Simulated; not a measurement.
# AlCuSeO, from a guessed structure to a relaxed one, part 2 of 2

Starting from a made-up structure for AlCuSeO, the aim is the relaxed cell, its shortest contacts and, where a second run follows, its electronic structure.

DFT, PBE, plane-wave PAW, files of the set soft_1, scalar-relativistic, ferromagnetic start, cell and ions relaxed at zero pressure; PAW set soft_1 (the session's first sound run).

So far: The starting structure; Relaxing cell and atoms. The relaxed cell has a, b, c = 5.441, 5.941, 10.158 Å (conventional setting).

## Step 3: Bands of the relaxed cell

With the geometry fixed, one more self-consistent run, with a narrower smearing and the mesh shown in its input, gives the bands, and its pressure, and its forces where symmetry allows any, show how far the geometry depends on these settings.

This step: DFT, PBE, plane-wave PAW, files of the set soft_1, scalar-relativistic, no spin, bands and density of states at the relaxed cell; PAW set soft_1.

File input.yaml:

```yaml
crystal:
  lattice:
    - [-2.7203792245, 2.9707126559, 5.0791783182]
    - [2.7203792245, -2.9707126559, 5.0791783182]
    - [2.7203792245, 2.9707126559, -5.0791783182]
  atoms:
    - { symbol: Se, position: [0.75, 0.4407539284, 0.6907539284] }
    - { symbol: Se, position: [0.25, 1.0592460716, 0.8092460716] }
    - { symbol: Cu, position: [0.9543479696, 0.7043479696, 0.25] }
    - { symbol: Cu, position: [0.5456520304, 0.7956520304, 0.75] }
    - { symbol: Al, position: [0.3319100712, 0.0819100712, 0.25] }
    - { symbol: Al, position: [0.1680899288, 0.4180899288, 0.75] }
    - { symbol: O, position: [0.1428757761, 0.25, 0.3928757761] }
    - { symbol: O, position: [0.3571242239, 0.75, 0.1071242239] }
kpoints:
  mp_grid: { grid: [8, 8, 8] }
  band_path:
    path:
      - [[0.0, 0.0, 0.0], [-0.32171533, 0.32171533, 0.32171533], [-0.15723664, 0.15723664, 0.48619401], [0.0, 0.0, 0.5], [0.25, 0.25, 0.25], [0.0, 0.5, 0.0], [0.32171533, 0.67828467, -0.32171533], [0.5, 0.5, -0.5], [0.0, 0.0, 0.0], [0.33552132, -0.33552132, 0.33552132], [0.5, 0.0, 0.0], [0.25, 0.25, 0.25]]
      - [[0.15723664, -0.15723664, 0.51380599], [0.33552132, -0.33552132, 0.33552132]]
      - [[0.66447868, 0.33552132, -0.33552132], [0.5, 0.5, -0.5]]
    npoints: 6
scf:
  occupations: { method: fermi_dirac, width: 0.03 }
  n_extra_bands: 12
hamiltonian:
  xc: pbe
  pseudopotentials: { kind: paw, paw: { folder: soft_1 } }
output:
  forces: true
  stress: true
  write_bands: true
  dos: { projected: true }
  write_density: true
  write_potential: true
  elf: true
  volumetric_format: npy
```

Command:

```console
dft run input.yaml --threads 4 --pin off --max-ram 10240MiB --backend cpu --events-out ev --progress --plain --runs-dir out
```

Numbers of over 12 decimals in the logs are rounded to 6 here.

Output:

```text
[...]
Crystal: 8 atoms, lattice volume = 164.189 Å³
Basis set: ecut = 420 eV, 3201 PW (Γ), exchange–correlation on 90×90×90 points (8 copies of the dense FFT grid, shifted against one another)
Bands: 56, of which v1, the nominal top of the filled ones, is band 44 counted from 1 (43 counted from 0)
Symmetry: 4 space group operations
[...]
k-points: 95 of 512 (time reversal used)
[...]
SCF iter   1: F=—  HF=-26405.516325 eV  |F-HF|=—  |Δ(HF+E_count)|=         —  Δρ=8.65e-2  dr2=1.15e1  ethr=3.10e-3  ⟨swp⟩=6.1  Hψ=20042  notcnv=0  defer=22
[...]
SCF iter  12: F=-26402.884915 eV  HF=-26402.884915 eV  |F-HF|=1.04e-8  |Δ(HF+E_count)|=   2.97e-7  Δρ=2.80e-6  dr2=1.16e-8  ethr=1.14e-10  ⟨swp⟩=15.3  Hψ=41269  notcnv=0
SCF 1 converged in 12 iterations: F = -26402.884915 eV  dr2 = 1.16e-8
[...]
NSCF: frozen V_eff on 81 k-points
SCF converged after 12 iterations
Free energy (F): -26402.884915 eV
[...]
Internal energy: -26402.884915 eV  (E = F + TS)
E sigma→0 (E₀):  -26402.884915 eV
Fermi energy:    5.820509 eV
[...]
--- Forces (eV/Å), atoms counted from 1 ---
  atom   1  Se     0.00213357    -0.00000000    -0.00000000
  atom   2  Se    -0.00213357     0.00000000    -0.00000000
  atom   3  Cu    -0.00000000     0.00000000     0.00233545
  atom   4  Cu    -0.00000000    -0.00000000    -0.00233545
  atom   5  Al    -0.00000000    -0.00000000    -0.00403450
  atom   6  Al    -0.00000000     0.00000000     0.00403450
  atom   7  O      0.00000000     0.00456551    -0.00000000
  atom   8  O     -0.00000000    -0.00456551    -0.00000000
  max |Σ_I F_I| component: 5.81e-17 eV/Å
--- Stress (GPa, compression-positive) ---
       -0.028522       0.000000       0.000000
        0.000000      -0.000262      -0.000000
        0.000000      -0.000000       0.019505
  P = ⅓ Tr σ = -0.0031 GPa (-0.031 kbar)
--- Band table (eV; the first three rows and the last of 95) ---
  k-point 0: bands = [... 40 lower, 4.0596, 4.1477, 4.4672, 4.5906, 6.6314, 8.0417, 8.3360, 8.8557, ... 8 higher]
  k-point 1: bands = [... 40 lower, 4.0680, 4.1736, 4.3877, 4.6435, 7.0010, 8.1710, 8.5418, 8.9050, ... 8 higher]
  k-point 2: bands = [... 40 lower, 4.0914, 4.2016, 4.3967, 4.6143, 7.6369, 8.3266, 8.8227, 9.1356, ... 8 higher]
  k-point 94: bands = [... 40 lower, 4.1109, 4.3017, 4.3620, 4.4476, 7.3532, 7.8485, 8.8051, 9.2685, ... 8 higher]
```

Run time: 42 s. Hardware: 4 threads of Arm Neoverse V2, shared host; peak memory 1.1 GiB; 2.7 min of CPU time.

In the SCF lines HF is the Harris–Foulkes energy and dr2 the Hartree energy of the density residual, in eV; the loop may stop once dr2 is under the threshold and the program's other checks hold. Hψ counts applications of the Hamiltonian.

Numbers from this step:

| Item | Value |
| --- | --- |
| Fermi energy | 5.821 eV |
| pressure | -0.003093 GPa |
| gap on the k-mesh | 1.712 eV |

From bands.tsv. The electronic bands at the labelled points (eV, zero at the valence top; v1 is the highest filled band, c1 the lowest empty one):

| point | v4 | v3 | v2 | v1 | c1 | c2 | c3 | c4 |
| --- | --- | --- | --- | --- | --- | --- | --- | --- |
| Γ | -0.86 | -0.77 | -0.45 | -0.33 | 1.71 | 3.13 | 3.42 | 3.94 |
| halfway | -0.86 | -0.76 | -0.74 | -0.04 | 2.82 | 3.80 | 4.15 | 4.20 |
| X | -0.87 | -0.79 | -0.74 | -0.05 | 3.64 | 4.13 | 4.22 | 4.58 |
| halfway | -0.87 | -0.74 | -0.72 | -0.12 | 3.77 | 3.90 | 4.16 | 4.31 |
| L | -0.82 | -0.68 | -0.61 | -0.28 | 3.42 | 3.62 | 4.17 | 4.47 |
| halfway | -0.73 | -0.64 | -0.57 | -0.33 | 3.17 | 3.59 | 3.68 | 4.65 |
| T | -0.66 | -0.64 | -0.47 | -0.42 | 3.06 | 3.43 | 3.59 | 4.65 |
| halfway | -0.66 | -0.64 | -0.48 | -0.44 | 3.21 | 3.45 | 3.57 | 4.24 |
| W | -0.64 | -0.64 | -0.48 | -0.48 | 3.50 | 3.50 | 3.65 | 3.65 |
| halfway | -0.84 | -0.68 | -0.67 | -0.14 | 3.35 | 4.00 | 4.16 | 4.47 |
| R | -0.87 | -0.82 | -0.67 | 0.00 | 3.45 | 4.26 | 4.45 | 4.92 |
| halfway | -0.87 | -0.81 | -0.71 | -0.01 | 3.65 | 4.11 | 4.40 | 4.71 |
| X1 | -0.87 | -0.79 | -0.74 | -0.05 | 3.64 | 4.13 | 4.22 | 4.58 |
| halfway | -0.78 | -0.77 | -0.64 | -0.24 | 2.67 | 3.59 | 4.23 | 4.36 |
| Z | -0.81 | -0.61 | -0.55 | -0.47 | 2.44 | 2.93 | 3.89 | 4.35 |
| halfway | -0.78 | -0.68 | -0.55 | -0.41 | 2.41 | 2.77 | 3.89 | 3.98 |
| Γ | -0.86 | -0.77 | -0.45 | -0.33 | 1.71 | 3.13 | 3.42 | 3.94 |
| halfway | -0.81 | -0.76 | -0.64 | -0.40 | 2.78 | 3.51 | 3.98 | 4.47 |
| Y | -0.82 | -0.76 | -0.55 | -0.51 | 2.87 | 4.03 | 4.20 | 4.41 |
| halfway | -0.81 | -0.76 | -0.58 | -0.53 | 3.28 | 3.87 | 4.17 | 4.59 |
| S | -0.80 | -0.76 | -0.62 | -0.53 | 3.55 | 3.71 | 4.32 | 4.45 |
| halfway | -0.72 | -0.70 | -0.59 | -0.54 | 3.44 | 3.76 | 4.05 | 4.18 |
| W | -0.64 | -0.64 | -0.48 | -0.48 | 3.50 | 3.50 | 3.65 | 3.65 |
| jump to L1 | -0.82 | -0.68 | -0.61 | -0.28 | 3.42 | 3.62 | 4.17 | 4.47 |
| halfway | -0.82 | -0.68 | -0.59 | -0.45 | 3.20 | 3.90 | 4.07 | 4.28 |
| Y | -0.82 | -0.76 | -0.55 | -0.51 | 2.87 | 4.03 | 4.20 | 4.41 |

Counts of states for the cell as run, both spins, by energy window (eV from the valence-band top):

```
from  to  total
  -8  -7   0.00
  -7  -6   1.95
  -6  -5   1.75
  -5  -4   4.53
  -4  -3   5.74
  -3  -2   8.24
  -2  -1   8.33
  -1   0  13.45
   0   1   0.00
   1   2   0.02
   2   3   0.73
   3   4   3.69
   4   5   5.01
   5   6   4.17
```

A further 44.0 states lie below the table's range.

Electrostatic potential energy in the ac plane of the cell as run, not the conventional one, at fractional y = 0.059, with atoms of Se and Al within 0.2 Å of it. With pseudopotentials it is smooth inside the atoms' cores, unlike the true potential.

Ten even steps from '_' (-12 eV) to '@' (11 eV), each cell a mean:
```
@@%%%%**--____..++%%%%%%%%@@@@@@@@@@
@@%%##::..==..__++%%%%%%@@@@@@@@@@@@
@@##--::%%@@--..##%%%%@@@@@@@@@@@@@@
%%++..**@@##__==%%@@@@@@@@@@@@@@@@@@
%%--__++**..--##@@@@@@@@@@@@@@@@@@@@
##--______--##@@@@@@@@@@@@@@@@@@@@@@
##++----**%%@@@@@@@@@@@@@@@@@@@@@@@@
%%######%%@@@@@@@@@@@@@@@@@@@@@@@@@@
%%%%%%%%@@@@@@%%%%%%%%@@@@@@@@@@@@@@
%%%%@@@@@@%%##****##%%%%@@@@@@@@@@@@
@@@@@@@@%%##==::::++##%%@@@@@@@@@@@@
@@@@@@%%##::....__--##%%@@@@@@@@@@@@
@@@@%%##::--##++__==##%%@@@@@@@@@@@@
@@@@##==::%%@@--..**%%@@@@@@@@@@@@@@
@@%%**..--%%++..==##%%@@@@@@@@@@@@@@
@@%%++........==##%%@@@@@@@@@@@@@@@@
@@%%++::..::++**%%%%%%%%%%@@@@@@@@@@
@@%%##**++++==++##%%%%%%%%@@@@@@@@@@
```
Columns run along a (6.5 Å; values clipped at the 3rd and 97th percentile), rows up along c (6.5 Å). Atoms in or near the plane, at fractional coordinates: Se at (0.25, 0.81), Al at (0.33, 0.25).

ELF in the ac plane of the cell as run, not the conventional one, at fractional y = 0.059, with atoms of Se and Al within 0.2 Å of it. It is the smooth field of the valence electrons, not physical close to the nuclei.

Values, 10 rows by 16 columns, each cell a mean:
```
0.11 0.44 0.77 0.84 0.75 0.69 0.75 0.74 0.48 0.21 0.14 0.11 0.05 0.02 0.02 0.03
0.46 0.74 0.75 0.43 0.18 0.47 0.77 0.69 0.36 0.17 0.11 0.06 0.02 0.01 0.01 0.11
0.65 0.76 0.63 0.38 0.49 0.69 0.64 0.38 0.16 0.07 0.03 0.01 0.01 0.01 0.05 0.30
0.63 0.72 0.71 0.65 0.54 0.36 0.17 0.06 0.02 0.01 0.01 0.02 0.02 0.02 0.08 0.34
0.36 0.40 0.32 0.20 0.09 0.05 0.04 0.04 0.05 0.05 0.06 0.06 0.04 0.03 0.08 0.21
0.10 0.10 0.13 0.18 0.18 0.12 0.09 0.11 0.13 0.14 0.14 0.11 0.05 0.04 0.06 0.09
0.18 0.40 0.54 0.53 0.29 0.06 0.04 0.08 0.17 0.18 0.14 0.07 0.03 0.03 0.04 0.06
0.57 0.70 0.69 0.43 0.06 0.09 0.04 0.11 0.16 0.10 0.05 0.03 0.03 0.03 0.05 0.24
0.56 0.54 0.37 0.13 0.19 0.34 0.40 0.32 0.18 0.11 0.09 0.08 0.05 0.03 0.09 0.36
0.18 0.15 0.31 0.66 0.85 0.83 0.73 0.60 0.42 0.23 0.15 0.12 0.06 0.03 0.06 0.16
```
Columns run along a (6.5 Å), rows up along c (6.5 Å). Atoms in or near the plane, at fractional coordinates: Se at (0.25, 0.81), Al at (0.33, 0.25).

Valence density in the ac plane of the cell as run, not the conventional one, at fractional y = 0.059, with atoms of Se and Al within 0.2 Å of it. It is the smooth field of the valence electrons, not physical close to the nuclei.

Values in e/Å³, 10 rows by 16 columns, each cell a mean:
```
 0  0  0  1  2  2  1  0  0  0  0  0  0  0  0  0
 0  0  1 15 34  9  1  0  0  0  0  0  0  0  0  0
 0  1  3 13  9  1  0  0  0  0  0  0  0  0  0  0
 0  1  1  1  0  0  0  0  0  0  0  0  0  0  0  0
 0  0  0  0  0  0  0  0  0  0  0  0  0  0  0  0
 0  0  0  0  0  0  0  0  0  0  0  0  0  0  0  0
 0  0  0  0  0  0  0  0  0  0  0  0  0  0  0  0
 0  0  0  0  0  0  0  0  0  0  0  0  0  0  0  0
 0  0  0  0  0  0  0  0  0  0  0  0  0  0  0  0
 0  0  0  0  0  0  0  0  0  0  0  0  0  0  0  0
```
Columns run along a (6.5 Å), rows up along c (6.5 Å). Atoms in or near the plane, at fractional coordinates: Se at (0.25, 0.81), Al at (0.33, 0.25).

## Step 4: Outcome

```json
{"space group, relaxed": "I2_12_12_1", "conventional cell": "a = 5.441, b = 5.941, c = 10.158 Å; α = 90.0°, β = 90.0°, γ = 90.0°", "volume per atom": "20.52 Å³ (guess 16.44)", "total moment": "0.00 μB in the cell of 8 atoms"}
```

**Reading.** AlCuSeO relaxes to I2_12_12_1 with a = 5.441, b = 5.941 and c = 10.158 Å. The guessed volume was 20 % too small. The space group I2_12_12_1 was held in the relaxation, so the end point is a stationary structure within it and may be a saddle against distortions or other arrangements. The moments died out from this one start and weren't seeded again at the relaxed cell. It has an indirect Kohn–Sham gap of 1.71 eV, which semilocal functionals understate. On the 8×8×8 mesh with the narrower smearing (relaxed on 8×8×8) the largest force component is 0.005 eV/Å and the largest stress component is 0.029 GPa, within the relaxation's thresholds of 0.015 eV/Å and 0.05 GPa. The cutoff wasn't tested. No dispersion term is used, so weakly bound directions may come out too long. Nothing here tests whether the compound is stable against decomposition.

[Logs are printed without paths, hosts, clocks, repeated set-up lines and the standing remarks that a program may print on its own settings, such as how far it seeks lower states.]

[Hosts, paths, dates, database ids (printed as entryN), source tags and the programs' standing remarks are cut or masked in the printed files.]
